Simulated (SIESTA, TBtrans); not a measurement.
# 9 atomic layers of ZnS(001), S-terminated, between Pt(100) leads (relaxed at zero bias, lead layers held): electron transport, part 3 of 3

Aim: how much does the transmission of 9 atomic layers of ZnS(001), S-terminated, between Pt(100) leads (relaxed at zero bias, lead layers held) hang on the level of theory, and what does each level cost? The current runs along the third cell vector; the first and last atoms are layers of the leads.

SIESTA 5.4.2 and TBtrans 5.4.2; PBE, numerical atomic orbitals (DZP), PseudoDojo norm-conserving files converted to PSML; other levels are named step by step (the session's first sound run).

So far, conductance (G₀): step 5 (transmission at zero bias, case PBE, DZP, periodic) 0.00975. Also open channels of the lead: step 5 4.12.

### Step 6. The junction at zero bias, case basis SZP

This step: PBE, numerical atomic orbitals (SZP), PseudoDojo norm-conserving files converted to PSML; periodic run of the junction (SIESTA 5.4.2).

Changed here: basis SZP. A smaller basis is cheaper as a rule and a larger one more complete; the conductance shows what that is worth. The electrode was run again at this level first.

Contents of DEV.fdf:

```
SystemLabel DEV
NumberOfAtoms 35
NumberOfSpecies 3
%block ChemicalSpeciesLabel
  1 78 Pt
  2 16 S
  3 30 Zn
%endblock ChemicalSpeciesLabel
LatticeConstant 1.0 Ang
%block LatticeVectors
  3.970000 0.000000 0.000000
  0.000000 3.970000 0.000000
  0.000000 0.000000 37.430606
%endblock LatticeVectors
AtomicCoordinatesFormat Ang
%block AtomicCoordinatesAndAtomicSpecies
  0.000000 0.000000 0.992500 1
  1.985000 1.985000 0.992500 1
  1.985000 0.000000 2.977500 1
  0.000000 1.985000 2.977500 1
  0.000000 0.000000 4.962500 1
  1.985000 1.985000 4.962500 1
  1.985000 0.000000 6.947500 1
  0.000000 1.985000 6.947500 1
  0.000000 0.000000 8.953090 1
  1.985000 1.985000 8.867328 1
  1.985000 -0.000000 10.836840 1
  -0.000000 1.985000 11.038326 1
  0.000000 0.000000 12.463416 2
  1.985000 -0.000000 13.777288 3
  1.985000 1.985000 15.089762 2
  -0.000000 1.985000 16.408118 3
  0.000000 0.000000 17.722965 2
  1.985000 0.000000 19.037741 3
  1.985000 1.985000 20.355769 2
  -0.000000 1.985000 21.668928 3
  -0.000000 -0.000000 22.982651 2
  1.985000 -0.000000 24.408060 1
  0.000000 1.985000 24.612738 1
  -0.000000 0.000000 26.498987 1
  1.985000 1.985000 26.586366 1
  1.985000 -0.000000 28.518259 1
  0.000000 1.985000 28.505140 1
  0.000000 0.000000 30.483106 1
  1.985000 1.985000 30.483106 1
  1.985000 0.000000 32.468106 1
  0.000000 1.985000 32.468106 1
  0.000000 0.000000 34.453106 1
  1.985000 1.985000 34.453106 1
  1.985000 0.000000 36.438106 1
  0.000000 1.985000 36.438106 1
%endblock AtomicCoordinatesAndAtomicSpecies
XC.Functional GGA
XC.Authors PBE
PAO.BasisSize SZP
PAO.EnergyShift 0.01 Ry
PAO.SplitNorm 0.15
Mesh.Cutoff 300 Ry
ElectronicTemperature 300 K
Spin non-polarized
MaxSCFIterations 200
SCF.MustConverge true
SCF.DM.Tolerance 0.0001
SCF.H.Tolerance 0.001 eV
SCF.Mixer.Method Pulay
SCF.Mixer.Weight 0.05
SCF.Mixer.History 10
WriteMullikenPop 1
%block kgrid.MonkhorstPack
  8 0 0 0.0
  0 8 0 0.0
  0 0 2 0.0
%endblock kgrid.MonkhorstPack
%block TS.Elecs
  Left
  Right
%endblock TS.Elecs
%block TS.Elec.Left
  HS ELEC.TSHS
  DM-init bulk
  chemical-potential Left
  semi-inf-direction -A3
  electrode-position 1
  bulk true
  Eta 0.0001 eV
  Out-of-core true
  tbt.Out-of-core false
%endblock TS.Elec.Left
%block TS.Elec.Right
  HS ELEC.TSHS
  DM-init bulk
  chemical-potential Right
  semi-inf-direction +A3
  electrode-position end -1
  bulk true
  Eta 0.0001 eV
  Out-of-core true
  tbt.Out-of-core false
%endblock TS.Elec.Right
%block TS.ChemPots
  Left
  Right
%endblock TS.ChemPots
%block TS.ChemPot.Left
  mu V/2
  contour.eq
    begin
      C-Left
      T-Left
    end
%endblock TS.ChemPot.Left
%block TS.Contour.C-Left
  part circle
  from -150.0 eV + V/2 to -10 kT + V/2
  points 40
  method g-legendre
%endblock TS.Contour.C-Left
%block TS.Contour.T-Left
  part tail
  from prev to inf
  points 10
  method g-fermi
%endblock TS.Contour.T-Left
%block TS.ChemPot.Right
  mu -V/2
  contour.eq
    begin
      C-Right
      T-Right
    end
%endblock TS.ChemPot.Right
%block TS.Contour.C-Right
  part circle
  from -150.0 eV - V/2 to -10 kT - V/2
  points 40
  method g-legendre
%endblock TS.Contour.C-Right
%block TS.Contour.T-Right
  part tail
  from prev to inf
  points 10
  method g-fermi
%endblock TS.Contour.T-Right
TS.Elecs.Neglect.Principal true
TS.Contours.Eq.Pole 2.5 eV
%block TS.Contours.nEq
  neq
%endblock TS.Contours.nEq
%block TS.Contour.nEq.neq
  part line
  from -|V|/2 - 5 kT to |V|/2 + 5 kT
  delta 0.02 eV
  method mid-rule
%endblock TS.Contour.nEq.neq
Diag.ParallelOverK true
SaveElectrostaticPotential true
DM.UseSaveDM true
SolutionMethod diagon
TS.HS.Save true
```

On the command line:

```console
$ OMP_NUM_THREADS=1 mpirun -n 4 siesta DEV.fdf > szp.scf0.out
```

Output:

```text
[...]
initatomlists: Number of atoms, orbitals, and projectors:     35   435   994
siesta: k-grid: Number of k-points = 77
Attempting to read DM from file... Failed...
InitMesh: MESH = 48 x 48 x 400 = 921600
[...]
iscf     Eharris(eV)        E_KS(eV)     FreeEng(eV)     dDmax    Ef(eV) dHmax(eV)
[...]
scf:   35  -116604.891920  -116604.891919  -116605.005451  0.000035 -1.908435  0.001744
   scf:   36  -116604.891918  -116604.891919  -116605.005451  0.000008 -1.908469  0.001436
   scf:   37  -116604.891919  -116604.891919  -116605.005451  0.000015 -1.908487  0.001480
   scf:   38  -116604.891919  -116604.891919  -116605.005451  0.000012 -1.908508  0.000807
[...]
SCF Convergence by DM+H criterion
max |DM_out - DM_in|         :     0.0000121244
max |H_out - H_in|      (eV) :     0.0008066343
SCF cycle converged after 38 iterations
siesta:         Total = -116604.891919
siesta:         Fermi =      -1.908508
Job completed
```

It took 4.8 min on 4 MPI ranks of Intel Xeon Platinum 8559C (Emerald Rapids), shared host; peak memory 1.2 GiB.

Numbers from this step:

| Property | Result |
| --- | --- |
| free energy | -116605.0055 eV |
| Fermi energy | -1.909 eV |
| orbitals | 435 |
| lead step | -0.01689 eV |

Counted from each run's Fermi level, the end layer's on-site energies lie 0.017 eV from those of the bulk electrode, a small step on average. The largest force on an atom between the electrode layers is 0.51 eV/Å.

### Step 7. T(E) at 0 V, case basis SZP

This step: PBE, numerical atomic orbitals (SZP), PseudoDojo norm-conserving files converted to PSML; Hamiltonian of the periodic cell between leads' self-energies (TBtrans 5.4.2).

Contents of TBT.fdf:

```
TS.Voltage 0 eV
TBT.HS DEV.TSHS
%block TBT.k
  14 0 0 0.0
  0 14 0 0.0
  0 0 1 0.0
%endblock TBT.k
%block TBT.Contour.line
  from -1.02 eV to 1.02 eV
  delta 0.04 eV
  method mid-rule
%endblock TBT.Contour.line
TBT.T.Bulk true
TBT.DOS.Gf true
TBT.T.Eig 0
TBT.Elecs.Eta 0.0001 eV
%include DEV.fdf
```

On the command line:

```console
$ OMP_NUM_THREADS=1 mpirun -n 4 tbtrans TBT.fdf > szp.tbt0.out
```

Output:

```text
[set-up: chosen lines alone; mixer, timer, moment and ruler lines and repeats of a warning are left out throughout]
                           *  WELCOME TO TBtrans  *
reinit: Reading from file TBT.fdf
reinit: System Label: DEV
tbt: Number of transport k-points = 100
tbt: Electronic temperature (reference)             =  300.0000 K
tbt: No applied bias
tbt:           >> Electrodes <<
tbt: >> Left
tbt:   Chemical shift                               =    0.000000 eV
tbt:   Electronic temperature                       =  300.000000 K
[...]
tbt:   Electronic temperature                       =  300.000000 K
tbt:   Electrode self-energy imaginary Eta          =  0.1000E-03 eV
ts:              >> TBtrans contour <<
 Left principal cell is perfect!
 Right principal cell is perfect!
Region (19): [A]-device
  [ 9 -- 27 ]
  [ 1 -- 8 ]
  [ 9 -- 14 ]
  [ 28 -- 35 ]
  [ 21 -- 27 ]
Region (4): [TRI] device region
tbt: [memory] sum of electrode and sparse: 7.130 MB
tbt: Estimated file size of DEV.TBT.nc: 8.530 MB
[...]
Currents (ensure entire Fermi function window):
Left -> Right, V [V] / I [A]:  0.00000     V /  0.00000     A
Left -> Right, V [V] / P [W]:  0.00000     V /  0.00000     W
```

Run time: 2.5 min. Hardware: 4 MPI ranks; peak memory 0.21 GiB.

Numbers from this step:

| Item | Value |
| --- | --- |
| transmission at the Fermi level | 0.001660 |
| open channels of the lead | 4.175 |
| conductance | 0.001838 G₀ |
| conductance per area | 9.04e11 S/m² |

One spin. Table of transmission by energy, zero at the Fermi level:

| energy (eV) | transmission |
| --- | --- |
| -1.000 | 8.9e-4 |
| -0.920 | 8.1e-4 |
| -0.800 | 7.2e-4 |
| -0.720 | 0.00104 |
| -0.600 | 6.7e-4 |
| -0.520 | 7.0e-4 |
| -0.440 | 7.8e-4 |
| -0.320 | 0.00100 |
| -0.240 | 0.00119 |
| -0.160 | 0.00179 |
| -0.080 | 0.00298 |
| -0.040 | 0.00145 |
| 0.000 | 0.00166 |
| 0.040 | 0.00181 |
| 0.120 | 0.00480 |
| 0.160 | 0.00231 |
| 0.240 | 0.00359 |
| 0.320 | 0.00157 |
| 0.440 | 0.00317 |
| 0.520 | 0.00108 |
| 0.600 | 8.4e-4 |
| 0.720 | 8.0e-4 |
| 0.800 | 8.2e-4 |
| 0.920 | 8.9e-4 |
| 1.000 | 9.6e-4 |

The conductance is 0.00184 G0, 0.19 times that of the case PBE, DZP, periodic. That is a thermal mean; T at the Fermi level itself gives 0.00166 G0, and T(E) is not smooth near it. Per area that is a resistance of 1.11 Ω µm².

### Step 8. The ladder of levels

This step: transmission of one junction over levels of basis, functional and code, with cost (SIESTA post-processed).

The levels are set side by side. They share one geometry, unless a row names other leads, so they differ by the settings that each row names.

Times from shared hosts. Ladder, by row:

| level | program | T at E_F, sum over listed spins | conductance (G0) | r.m.s. of T(E) from the first row | core-minutes, all zero-bias steps |
| --- | --- | --- | --- | --- | --- |
| PBE, DZP, periodic | TBtrans | 0.008125 | 0.009748 | 0 | 65.29 |
| basis SZP | TBtrans | 0.00166 | 0.001838 | 0.01259 | 30.51 |

1e-10 stands for smaller values and for energies where a level's lead has no channel. Table of transmission by energy, zero at the Fermi level:

| energy (eV) | PBE, DZP, periodic | basis SZP |
| --- | --- | --- |
| -1.000 | 0.00352 | 8.9e-4 |
| -0.920 | 0.00347 | 8.1e-4 |
| -0.800 | 0.00339 | 7.2e-4 |
| -0.720 | 0.00382 | 0.00104 |
| -0.600 | 0.00362 | 6.7e-4 |
| -0.520 | 0.00372 | 7.0e-4 |
| -0.440 | 0.00396 | 7.8e-4 |
| -0.320 | 0.00468 | 0.00100 |
| -0.240 | 0.00533 | 0.00119 |
| -0.160 | 0.00663 | 0.00179 |
| -0.080 | 0.0126 | 0.00298 |
| -0.040 | 0.00754 | 0.00145 |
| 0.000 | 0.00813 | 0.00166 |
| 0.040 | 0.0104 | 0.00181 |
| 0.160 | 0.0214 | 0.00231 |
| 0.240 | 0.0253 | 0.00359 |
| 0.320 | 0.0181 | 0.00157 |
| 0.440 | 0.0242 | 0.00317 |
| 0.520 | 0.00993 | 0.00108 |
| 0.600 | 0.0105 | 8.4e-4 |
| 0.720 | 0.0136 | 8.0e-4 |
| 0.800 | 0.0177 | 8.2e-4 |
| 0.920 | 0.0269 | 8.9e-4 |
| 1.000 | 0.0345 | 9.6e-4 |

### Step 9. What came out

* conductance, PBE, DZP, periodic: 0.00975 G₀
* conductance, basis SZP: 0.00184 G₀
* largest force component left on a free atom in the relaxation shown, at its settings: 0.0676 eV/Å

The conductance is 0.00975 G0 by PBE, DZP, periodic and spans 0.00184 (basis SZP) to 0.00975 G0 (PBE, DZP, periodic) over the 2 levels of the ladder counted here; side tests aren't counted. So the choice decides the result. In the case PBE, DZP, periodic the junction passes 0.24 % of what the lead's channels allow, which is tunnelling. Among rungs that give a conductance the cost spans 31 to 65 core-minutes on shared hosts, where costs within about 30 % count as alike and the number of cycles enters too; no other level comes within 10 % of the conductance by PBE, DZP, periodic. In the case PBE, DZP, periodic T(E) doesn't run one way near the Fermi level; it lies from 0.0075 to 0.017 within 0.08 eV. The transverse mesh and the energy step were not refined, so the conductance is not shown to be converged. The barrier is strained to the lead's lattice, with one termination and registry; semilocal functionals give it too small a gap. Spin-orbit coupling is left out. Of the session's 8 records, 1 is not shown: repeated electrode runs and relaxations, cycles of the same form as earlier ones, some side tests of settings, or summaries that rest on unsound runs.

[Logs are printed without paths, hosts, clocks, repeated set-up lines and the standing remarks that a program may print on its own settings, such as how far it seeks lower states.]

[Hosts, paths, dates, database ids (printed as entryN), source tags and the programs' standing remarks are cut or masked in the printed files.]

[The hand estimate by Mott's formula is printed only where it lies within 25 % of the full integral.]
